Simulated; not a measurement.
# From PBEsol to G0W0: WTe2/WTe2 (multilayer of trigonal-prismatic sheets)

Wanted: the fundamental gap of WTe2/WTe2 (multilayer of trigonal-prismatic sheets) with a many-body correction, and what it costs.

Calculated with an electronic-structure code; PBEsol, then G0W0 on it, plane waves, PAW.

### 1. The structure

The cell holds 6 atoms: 2 W and 4 Te. Its edges and angles: a = 3.443 Å, b = 3.443 Å, c = 43.900 Å, α = 90.0°, β = 90.0°, γ = 120.0°. Regions: layer 1 (WTe2), 3 atoms (1 W and 2 Te); layer 2 (WTe2), 3 atoms (1 W and 2 Te). Vacuum lies along c.

The structure was relaxed with PBEsol-D3(BJ). The runs that relaxed it are not among those shown. Spin-orbit coupling is left out unless a step names it. The default PAW set here is soft_2. Its files were made with PBE. The Coulomb interaction is cut off across the vacuum.

### 2. The PBEsol band structure

The cheap functional maps the bands first; the places of the edges decide which points the dearer methods must see.

This step: DFT, PBEsol, plane waves, PAW.

The input, input.yaml:

```yaml
crystal:
  lattice:
    - [3.4430240808, 0.0, 0.0]
    - [-1.7215120404, 2.9817463198, 0.0]
    - [0.0, 0.0, 43.9]
  atoms:
    - { symbol: W, position: [0.3333333333, 0.6666666667, 0.4237814012] }
    - { symbol: Te, position: [0.6666666667, 0.3333333333, 0.4653932267] }
    - { symbol: Te, position: [0.6666666667, 0.3333333333, 0.3822374174] }
    - { symbol: W, position: [0.6666666667, 0.3333333333, 0.5762185988] }
    - { symbol: Te, position: [0.3333333333, 0.6666666667, 0.6177625826] }
    - { symbol: Te, position: [0.3333333333, 0.6666666667, 0.5346067733] }
  periodic: [true, true, false]
kpoints:
  mp_grid: { grid: [6, 6, 1] }
  band_path:
    path:
      - [0, 0, 0]
      - [0.5, 0, 0]
      - [0.3333333333333, 0.3333333333333, 0]
      - [0, 0, 0]
    npoints: 10
hamiltonian:
  xc: pbesol
scf:
  occupations: { method: fermi_dirac, width: 0.02 }
  n_extra_bands: 6
output:
  eigenvalues: true
  write_density: true
  write_potential: true
  elf: true
  volumetric_format: npy
```

Launch:

```
dft run input.yaml --threads 3 --pin off --max-ram 92160MiB --backend cuda --events-out ev --progress --plain --runs-dir out --devices 1 --max-vram 13GiB
```

Numbers of over 12 decimals in the logs are rounded to 6 here.

What it wrote:

```text
scf.n_extra_bands = 6 over 46 filled bands (N_el = 92.0): the run solves 52 bands
GPUs: using 1 of 1 available (devices: 1).
Engine: dft, x86_64-unknown-linux-gnu
Pseudopotentials: kind: paw
Pseudopotential: W, paw, valence charge 14, recommended cutoff 420 eV (normal), W.paw
Pseudopotential: Te, paw, valence charge 16, recommended cutoff 420 eV (normal), Te.paw
Functional definition: PBEsol
  exchange = pbesol_x
  correlation = pbesol_c
device memory: the entry about to start is reckoned to put 5.9 GiB on a device that reports 32.1 GiB free (of which the cap on the GPU budget leaves the run 13.0 GiB)
GPU FFT provider: cuFFT
GPU libraries: cuBLAS 13.8.2, cuFFT 12.4.0, cuSOLVER 12.3.4
Crystal: 6 atoms, lattice volume = 450.687 Å³
Basis set: ecut = 420 eV, 8739 PW (Γ)
Bands: 52, of which v1, the nominal top of the filled ones, is band 46 counted from 1 (45 counted from 0)
Symmetry: 12 space group operations
Space group: P-3m1 (ITA 164), of the structure as read, at distance tolerance 7.7e-5 Å
k-points: 7 of 36
Non-local potential: W, projectors of the file, l = 0: 3, l = 1: 2, l = 2: 2, l = 3: 1
Non-local potential: Te, projectors of the file, l = 0: 2, l = 1: 2, l = 2: 2, l = 3: 2
PAW form: soft (Blöchl's): semilocal exchange-correlation on the pseudo side does not see the compensation charge
PAW frozen core: W, regenerated for the run's functional, and the local potential with it (the file was generated under x = pbe(κ = 0.804, μ = 0.219515), c = pbe(β = 0.066725))
PAW frozen core: Te, regenerated for the run's functional, and the local potential with it (the file was generated under x = pbe(κ = 0.804, μ = 0.219515), c = pbe(β = 0.066725))
PAW one-centre angular grid: W, 590 points (default); XC on 64 Gauss nodes
PAW one-centre angular grid: Te, 590 points (default); XC on 64 Gauss nodes
Initial density: superposition of atomic densities (neutral atoms: chi_scale 0, normalization atom), corrected by the library's trained network
Initial wavefunctions: pseudopotential atomic-orbital guess
GPU buffer pool allocated for 172800 grid points (all kernels)
GPU transforms: local potential and band sums: pruned to the plane-wave sphere, on 24×24×300
Functional: x = pbesol(κ = 0.804, μ = 0.123457), c = pbesol(β = 0.046)
SCF iter   1: F=—  HF=-48119.561796 eV  |F-HF|=—  |Δ(HF+E_count)|=         —  Δρ=2.82e-3  dr2=5.34e-2  ethr=1.77e-3  ⟨swp⟩=14.4  Hψ=2187  notcnv=0
preconditioner: auto → Resta (q_TF=auto, 2.094 Å⁻¹)  ε∞=3.2  [insulator: Δε(μ)=0.896 eV  Ē_g=7.034 eV  σ=0.020 eV  W_gap=1.00  n_scr=28 (ndim 8)  ℏωp=10.5 eV  f_vac=0.675  D(μ)=0.00/eV (n_scr^D=0)  ε∞_Penn≈3.2  vacuum switching on, ρ_ref=3.6e-3 e/Å³]
SCF iter   2: F=—  HF=-48119.561837 eV  |F-HF|=—  |Δ(HF+E_count)|=   4.10e-5  Δρ=1.61e-3  dr2=5.77e-2  ethr=5.81e-5  ⟨swp⟩=4.9  Hψ=852  notcnv=0  defer=10
SCF iter   3: F=—  HF=-48119.559909 eV  |F-HF|=—  |Δ(HF+E_count)|=   1.93e-3  Δρ=1.06e-3  dr2=1.10e-2  ethr=5.81e-5  ⟨swp⟩=3.7  Hψ=562  notcnv=0  defer=10
SCF iter   4: F=—  HF=-48119.560690 eV  |F-HF|=—  |Δ(HF+E_count)|=   7.81e-4  Δρ=4.16e-4  dr2=1.39e-3  ethr=1.20e-5  ⟨swp⟩=2.6  Hψ=534  notcnv=0  defer=10
SCF iter   5: F=—  HF=-48119.561055 eV  |F-HF|=—  |Δ(HF+E_count)|=   3.65e-4  Δρ=1.55e-4  dr2=3.96e-4  ethr=1.51e-6  ⟨swp⟩=3.1  Hψ=611  notcnv=0  defer=10
SCF iter   6: F=—  HF=-48119.560675 eV  |F-HF|=—  |Δ(HF+E_count)|=   3.80e-4  Δρ=3.91e-5  dr2=1.45e-5  ethr=4.30e-7  ⟨swp⟩=3.0  Hψ=549  notcnv=0  defer=10
SCF iter   7: F=—  HF=-48119.561496 eV  |F-HF|=—  |Δ(HF+E_count)|=   8.21e-4  Δρ=1.65e-5  dr2=3.33e-6  ethr=1.58e-8  ⟨swp⟩=3.6  Hψ=825  notcnv=0  defer=10
SCF iter   8: F=—  HF=-48119.561498 eV  |F-HF|=—  |Δ(HF+E_count)|=   1.58e-6  Δρ=4.63e-6  dr2=2.42e-7  ethr=3.62e-9  ⟨swp⟩=3.0  Hψ=536  notcnv=0  defer=10
SCF iter   9: F=-48119.561498 eV  HF=-48119.561498 eV  |F-HF|=7.87e-9  |Δ(HF+E_count)|=   1.05e-7  Δρ=1.31e-6  dr2=2.10e-8  ethr=1.09e-10  ⟨swp⟩=14.4  Hψ=1410  notcnv=0
SCF 1 converged in 9 iterations: F = -48119.561498 eV  dr2 = 2.10e-8
  greatest PAW one-centre occupation: 1.000 electrons in one spin orbital (limit 2), on the W atom at site 3 (counted from 0), in its partial waves of l = 0
device memory: the entry about to start is reckoned to put 4.2 GiB on a device that reports 31.4 GiB free (of which the cap on the GPU budget leaves the run 13.0 GiB)
NSCF: frozen V_eff on 31 k-points
WARN: The output density's exchange-correlation potential varies sharply where the density is thin. Do not read a vacuum level from v_tot or v_xc, or from such a field of the output density. On a cell that repeats whose density bears no net charge and no dipole along the vacuum's axis use v_es (v_loc + v_h of the components); under efield.dipole_correction with no amplitude use v_es + v_field, which holds any externa [...]
SCF converged after 9 iterations
Free energy (F): -48119.561498 eV
Harris-Foulkes:  -48119.561498 eV  (|F-HF|=7.87e-9)
Internal energy: -48119.561498 eV  (E = F + TS)
E sigma→0 (E₀):  -48119.561498 eV
Fermi energy:    -4.098279 eV
--- Per-component energies (eV) ---
  E_band       = -2815.306782
  E_kinetic    = 1634.550509
  E_local      = -506008.591478  (includes V_loc(G=0)·N_el)
  E_nonlocal   = -1221.369819
  E_hartree    = 252729.588230
  E_xc         = -1027.878735
  E_vxc        = -899.298748  (∫ρ·V_xc dr)
  E_paw        = -35213.986920  (= ΣΔE_a)
  E_vpaw       = -1779.691128  (= ΣTr[D̂ρ^β])
  E_aug_tail   = -0.000874  (compensation charges beyond the density's cutoff)
  E_ewald      = 240986.184743
  E_core_change = 1.942845  (= ΣΔE_core)
  E_smearing   = -0.000000  (= −TS)
  E_closure    = -0.000000  (closes the sum)
  Σ components = -48119.561498   (vs F -48119.561498, Δ=0.00e0)
--- Band table (eV; the first three rows and the last of 7) ---
  k-point 0: bands = [... 42 lower, -5.4794, -5.4402, -5.4402, -4.5456, -1.4250 (-1.4250°), -1.4250 (-1.4250°), -1.2581, -1.2581, ... 2 higher]
  k-point 1: bands = [... 42 lower, -5.8926, -5.6688, -5.5846, -5.0369, -2.6090, -2.4371, -2.1561, -2.0159, ... 2 higher]
  k-point 2: bands = [... 42 lower, -6.0651, -5.8854, -5.4053, -5.2489, -3.1653, -2.8506, -2.6980, -2.4928, ... 2 higher]
  k-point 6: bands = [... 42 lower, -6.7023, -6.7023, -4.8969, -4.6204, -3.3309, -3.3309, -3.2083, -2.3940, ... 2 higher]
  ° read free of the cell's end (the report's vacuum.weakly_bound_levels)
```

The job ended after 8.1 s (1 × NVIDIA H100 80GB HBM3 (shared by 6 runs) with 3 threads of AMD EPYC 7R13 (Zen 3), shared host; peak memory 1 GiB; 7.7 s of CPU time).

This step gave:

```yaml
filled_bands: 46
gap: 0.8433 eV
valence_top_at: Γ
conduction_bottom_at: k = (0.200, 0.200, 0.000)
least_direct_gap: 1.290 eV
cell_height: 43.90 Å
thickness_between_outer_atoms: 10.34 Å
ionisation_potential_top_face: 4.546 eV
electron_affinity_top_face: 3.702 eV
```

The gap is indirect, with the least direct gap 0.45 eV higher.

The electronic bands at the labelled points (eV, zero at the top of the highest nominally filled band):

```csv
point,band 43,band 44,band 45,band 46,band 47,band 48,band 49,band 50
Γ,-0.93,-0.89,-0.89,0.00,3.12,3.12,3.29,3.29
halfway,-1.25,-1.19,-1.11,-1.09,1.36,1.70,2.11,2.35
M,-1.30,-1.24,-0.62,-0.34,1.87,1.88,1.90,2.22
halfway,-2.24,-2.00,-0.64,-0.36,1.65,1.74,1.98,2.36
K,-2.16,-2.16,-0.35,-0.07,1.21,1.21,1.34,2.15
halfway,-1.30,-1.22,-0.81,-0.65,0.93,1.42,1.88,2.02
Γ,-0.93,-0.89,-0.89,0.00,3.12,3.12,3.29,3.29
```

Electrostatic potential energy in the ca plane at fractional y = 0.333, with atoms of Te and W within 0.2 Å of it. With pseudopotentials it is smooth inside the atoms' cores, unlike the true potential.

Ten even steps from '0' (-26 eV) to '9' (12 eV), each cell a mean:
```
66666666666666666420014555542001456655555310
66666666666666665227731455521783156666654000
66666666666666665159970456515998146666653000
66666666666666665149960455514997146666653000
66666666666666665312302555530231256665554200
66666666666666666542234444454223566654445432
66666666666666666665555432355555666643124555
66666666666666666666655422355566666542124566
66666666666666666654455433455445566654334544
```
Columns run along c (16.0 Å, from fractional 0.22 to 0.59 of the cell; values clipped at the 3rd and 97th percentile), rows up along a (3.4 Å). Atoms in or near the plane, at fractional coordinates: Te at (0.47, 0.67), Te at (0.38, 0.67), W at (0.58, 0.67).

Valence density in the ca plane at fractional y = 0.333, with atoms of Te and W within 0.2 Å of it. It is the smooth field of the valence electrons, not physical close to the nuclei.

Ten steps, logarithmic in the rise over the least value, from '0' (0 e/Å³) to '9' (15 e/Å³), each cell a mean:
```
00000000000000001234433222223443211111222345
00000000000000001357863221235786321001122467
00000000000000002379984211237998421001113577
00000000000000002369974211236997421001123577
00000000000000001246643222234664311011222356
00000000000000000123332222222332210112222233
00000000000000000011222233222211100122332222
00000000000000000011112233221111000123332211
00000000000000000112222222222222110122222222
```
Columns run along c (16.0 Å, from fractional 0.22 to 0.59 of the cell), rows up along a (3.4 Å). Atoms in or near the plane, at fractional coordinates: Te at (0.47, 0.67), Te at (0.38, 0.67), W at (0.58, 0.67).

### 3. G0W0 on the 9×9×1 mesh

Now the one-shot GW correction: screening in the RPA, then the self-energy of the levels asked for.

This step: G0W0 on PBEsol, plane waves, PAW.

input.yaml, the sections that differ from step 2:

```yaml
kpoints:
  mp_grid: { grid: [9, 9, 1] }
scf:
  occupations: { method: fixed }
  convergence: { dr2_threshold: 1.0e-10 }
gw:
  n_empty_bands: 599
  ecut_chi: 70.0
  qp_bands: [v2, c2]
  qp_kpoints: band_edges
  screening: { model: contour_deformation }
# crystal, hamiltonian: as in step 2
# output: removed
```

What it wrote:

```text
GPUs: using 1 of 1 available (devices: 1).
[...]
GPU FFT provider: cuFFT
GPU libraries: cuBLAS 13.8.2, cuFFT 12.4.0, cuSOLVER 12.3.4
Crystal: 6 atoms, lattice volume = 450.687 Å³
Basis set: ecut = 420 eV, 8739 PW (Γ)
Bands: 56, of which v1, the nominal top of the filled ones, is band 46 counted from 1 (45 counted from 0)
Symmetry: 12 space group operations
[...]
k-points: 12 of 81
[...]
GPU buffer pool allocated for 172800 grid points (all kernels)
[...]
SCF iter   1: F=—  HF=-48119.566787 eV  |F-HF|=—  |Δ(HF+E_count)|=         —  Δρ=2.81e-3  dr2=5.21e-2  ethr=1.77e-3  ⟨swp⟩=7.0  Hψ=3074  notcnv=0  defer=87
[...]
SCF iter  13: F=-48119.566555 eV  HF=-48119.566555 eV  |F-HF|=3.64e-11  |Δ(HF+E_count)|=  1.75e-10  Δρ=1.84e-8  dr2=1.28e-11  ethr=1.00e-12  ⟨swp⟩=2.4  Hψ=1619  notcnv=0
SCF 1 converged in 13 iterations: F = -48119.566555 eV  dr2 = 1.28e-11
[...]
NSCF: frozen V_eff on 12 k-points
the band table was solved once the SCF had ended and its energy, with any forces and stress, was formed, with the checks that follow a solve (3583 applications of the Hamiltonian). They found nothing against the state; the energy, forces and stress were not computed again (output.eigenvalues in the input reference)
[...]
G₀W₀ screening: q 1/12
[... further progress lines ...]
[...]
SCF converged after 13 iterations
Free energy (F): -48119.566555 eV
[...]
Internal energy: -48119.566555 eV  (E = F + TS)
E sigma→0 (E₀):  -48119.566555 eV
Fermi energy:    -4.546095 eV
[...]
--- Band table (eV; the first three rows and the last of 12) ---
  k-point 0: bands = [... 42 lower, -5.4808, -5.4416, -5.4416, -4.5461, -1.4260 (-1.4260°), -1.4260 (-1.4260°), -1.2590 (-1.2590°), -1.2590 (-1.2590°), ... 6 higher]
  k-point 1: bands = [... 42 lower, -5.6982, -5.5442, -5.5062, -4.7024, -1.9896, -1.9277, -1.9114, -1.8139, ... 6 higher]
  k-point 2: bands = [... 42 lower, -5.8553, -5.7919, -5.7008, -5.4568, -3.0637, -2.7690, -2.2964, -2.2412, ... 6 higher]
  k-point 11: bands = [... 42 lower, -6.7032, -6.7032, -4.9003, -4.6239, -3.3328, -3.3328, -3.2095, -2.3953, ... 6 higher]
  ° read free of the cell's end (the report's vacuum.weakly_bound_levels)
--- G₀W₀: contour deformation, 7 samples at zero and on the imaginary axis and 2 off it, 81 q-points, 599 empty bands' worth ---
  eigenvalues of the whole cell's RPA ε∞ on this k-mesh (on a slab, of 1 + 4πα/V) = 1.2806, 6.5735, 6.5735; static W/v taken at q = 0 is 0.310151
  bands read: the sum over 645 bands ends inside a degenerate multiplet in 2 slots, whose members it reads at an even weight; the widest, k=0: bands 645 to 646 (counted from 1) at 1/2 each
  gw.qp_kpoints: band_edges: 10 of 12 stored k-points solved, in 1 pass; an edge of the gap read off the rows below is read off those points alone
    valence top: of the k-points left out ik 5 came nearest to being solved in a further pass, in band 46 (counted from 1, as in the quasiparticle table): it holds the edge there only if its correction is more favourable than any solved in that band by at least 0.552 eV; those differ by 0.165 eV
    conduction bottom: of the k-points left out ik 2 came nearest to being solved in a further pass, in band 47 (counted from 1, as in the quasiparticle table): it holds the edge there only if its correction is more favourable than any solved in that band by at least 0.522 eV; those differ by 0.111 eV
    ik  band        ε_KS         Σx   Σc(E_QP)       V_xc       Z   E_QP_lin       E_QP  E_QP is
     0    45     -5.4416   -19.7532     0.9771   -18.8659  0.7368    -5.3520    -5.3517  root
     0    46     -4.5461   -18.1080     0.4611   -17.6997  0.7459    -4.4933    -4.4932  root
     0    47     -1.4260   -12.7838    -3.7983   -17.0661  0.7346    -0.9339    -0.9419  root
     0    48     -1.4260   -12.7838    -3.7983   -17.0661  0.7346    -0.9339    -0.9419  root
     1    45     -5.5062   -17.9168     1.0933   -16.7675  0.7367    -5.5624    -5.5622  root
     1    46     -4.7024   -17.9149     0.6154   -17.3185  0.7486    -4.6834    -4.6834  root
     1    47     -1.9896   -12.4661    -3.7810   -16.7109  0.7333    -1.5160    -1.5258  root
     1    48     -1.9277   -12.7498    -3.7639   -17.0369  0.7410    -1.3946    -1.4045  root
     3    45     -5.4072   -17.7313     1.1674   -16.4917  0.7414    -5.4795    -5.4794  root
     3    46     -5.2510   -17.9830     1.0512   -16.8904  0.7420    -5.2924    -5.2924  root
     3    47     -3.1671   -13.4400    -3.7012   -17.6133  0.7344    -2.6887    -2.6950  root
     3    48     -2.8521   -13.2465    -3.8091   -17.5322  0.7312    -2.3678    -2.3755  root
     4    45     -5.1901   -16.7426     1.1119   -15.4959  0.7538    -5.3253    -5.3249  root
     4    46     -4.9232   -17.0026     0.9866   -15.9147  0.7563    -5.0246    -5.0244  root
     4    47     -2.7571   -13.4383    -3.9888   -17.9132  0.7266    -2.2623    -2.2710  root
     4    48     -2.7058   -15.9626    -4.1147   -20.6452  0.7109    -2.1258    -2.1379  root
     6    45     -5.3722   -18.4519     1.0037   -17.4609  0.7275    -5.3595    -5.3595  root
     6    46     -5.2385   -18.5367     0.9288   -17.6299  0.7318    -5.2165    -5.2165  root
     6    47     -3.5298   -13.0320    -3.2683   -16.7304  0.7449    -3.0954    -3.0997  root
     6    48     -3.0780   -13.0679    -3.5244   -17.0550  0.7389    -2.6092    -2.6153  root
     7    45     -5.2353   -17.2436     0.8820   -16.3156  0.7371    -5.2814    -5.2813  root
     7    46     -5.0678   -17.4794     0.8229   -16.6285  0.7402    -5.0959    -5.0959  root
     7    47     -3.2869   -13.8390    -3.5550   -17.8680  0.7352    -2.8071    -2.8130  root
     7    48     -2.8454   -13.7700    -3.7625   -18.0160  0.7289    -2.3539    -2.3619  root
     8    45     -5.2286   -16.4289     0.8333   -15.5082  0.7406    -5.3162    -5.3160  root
     8    46     -4.9410   -17.0410     0.7138   -16.2867  0.7429    -4.9815    -4.9814  root
     8    47     -2.7828   -15.3966    -4.0457   -19.9835  0.7152    -2.2306    -2.2415  root
     8    48     -2.6745   -15.3452    -4.1411   -20.0254  0.7116    -2.1240    -2.1355  root
     9    45     -5.2529   -17.7905     0.7746   -17.0336  0.7279    -5.2352    -5.2352  root
     9    46     -5.0960   -17.9102     0.7101   -17.2258  0.7316    -5.0703    -5.0703  root
     9    47     -3.5877   -13.4374    -3.2466   -17.1165  0.7430    -3.1509    -3.1551  root
     9    48     -2.9920   -13.2979    -3.5513   -17.3064  0.7362    -2.5287    -2.5348  root
    10    45     -5.1413   -16.9878     0.5771   -16.4076  0.7312    -5.1444    -5.1444  root
    10    46     -4.8967   -17.4390     0.4256   -17.0506  0.7327    -4.8595    -4.8595  root
    10    47     -3.1428   -14.3018    -3.6336   -18.4212  0.7311    -2.6504    -2.6570  root
    10    48     -2.8958   -14.7535    -3.8691   -19.1384  0.7224    -2.3711    -2.3801  root
    11    45     -4.9003   -16.9728     0.3522   -16.6329  0.7326    -4.8880    -4.8880  root
    11    46     -4.6239   -17.5364     0.1732   -17.4267  0.7325    -4.5605    -4.5604  root
    11    47     -3.3328   -14.9959    -3.6664   -19.1973  0.7261    -2.7902    -2.7978  root
    11    48     -3.3328   -14.9959    -3.6664   -19.1973  0.7261    -2.7902    -2.7978  root
```

Wall time 98 s (1 × NVIDIA H100 80GB HBM3 (shared by 6 runs) with 3 threads); peak memory 3.2 GiB.

Numbers from this step:

| Property | Result |
| --- | --- |
| bands summed | 645 |
| plane waves in the screening matrix | 629 |
| q-points in the mesh | 81 |
| G0W0 gap on the mesh | 1.338 eV |
| k of the valence top | 0, 0, 0 |
| k of the conduction bottom | 0.2222, 0.2222, 0 |
| starting gap on the mesh | 0.9584 eV |
| Z at the valence top | 0.7459 |
| Z at the conduction bottom | 0.7430 |
| least direct G0W0 gap on the computed points | 1.763 eV |

The gap on the mesh goes from 0.96 eV to 1.34 eV, a correction of +0.38 eV. Between the two edge states, bare exchange in place of the xc potential would open the gap by 4.09 eV, and correlation takes back 3.71 eV. The start differs from the 0.84 eV found before because this mesh misses an edge.

Limits: finite bands, cutoff and mesh; coarse mesh for a sheet; no spin-orbit coupling. v1 is the top filled band, c1 the lowest empty one. Levels before and after the correction, in eV, zero at the valence-band top of each column:

```csv
,conduction bottom,valence top
Kohn-Sham,0.96,0.00
G0W0,1.34,0.00
```

```csv
,level,occupation,energy (eV)
Kohn-Sham,Γ v2,2,-0.896
Kohn-Sham,Γ v1,2,0.000
Kohn-Sham,Γ c1-c2,0,3.120
Kohn-Sham,(0.222 0.222 0) v2,2,-0.707
Kohn-Sham,(0.222 0.222 0) v1,2,-0.550
Kohn-Sham,(0.222 0.222 0) c1,0,0.958
Kohn-Sham,(0.222 0.222 0) c2,0,1.554
G0W0,Γ v2,2,-0.859
G0W0,Γ v1,2,0.000
G0W0,Γ c1-c2,0,3.551
G0W0,(0.222 0.222 0) v2,2,-0.742
G0W0,(0.222 0.222 0) v1,2,-0.577
G0W0,(0.222 0.222 0) c1,0,1.338
G0W0,(0.222 0.222 0) c2,0,1.958
```

How the two edges are built up, in eV (the quasiparticle level is the starting level plus Σx plus Σc less Vxc):

```csv
run,edge,start,Σx,Σc,Vxc,Z,QP
G0W0,valence top,-4.55,-18.11,0.46,-17.70,0.75,-4.49
G0W0,conduction bottom,-3.59,-13.44,-3.25,-17.12,0.74,-3.16
```

The mesh misses an edge: the PBEsol gap is 0.96 eV on it and 0.84 eV over path and its own mesh together. Taking the shift of +0.38 eV as rigid gives 1.22 eV for the zone.

[end of part 1 of 2]

[Paths, hosts, dates, memory and timing lines, banners, echoed tables and standing remarks are left out of the program output.]

[Logs are printed without paths, hosts, clocks, repeated set-up lines and the standing remarks that a program may print on its own settings, such as how far it seeks lower states.]

[Runs of the session that timed out or met a known fault of the program may be left out.]

[Cells called generated may have been cut or substituted from an entry of the Crystallography Open Database or the Materials Project.]

[Hosts, paths, dates, database ids (printed as entryN), source tags and the programs' standing remarks are cut or masked in the printed files.]
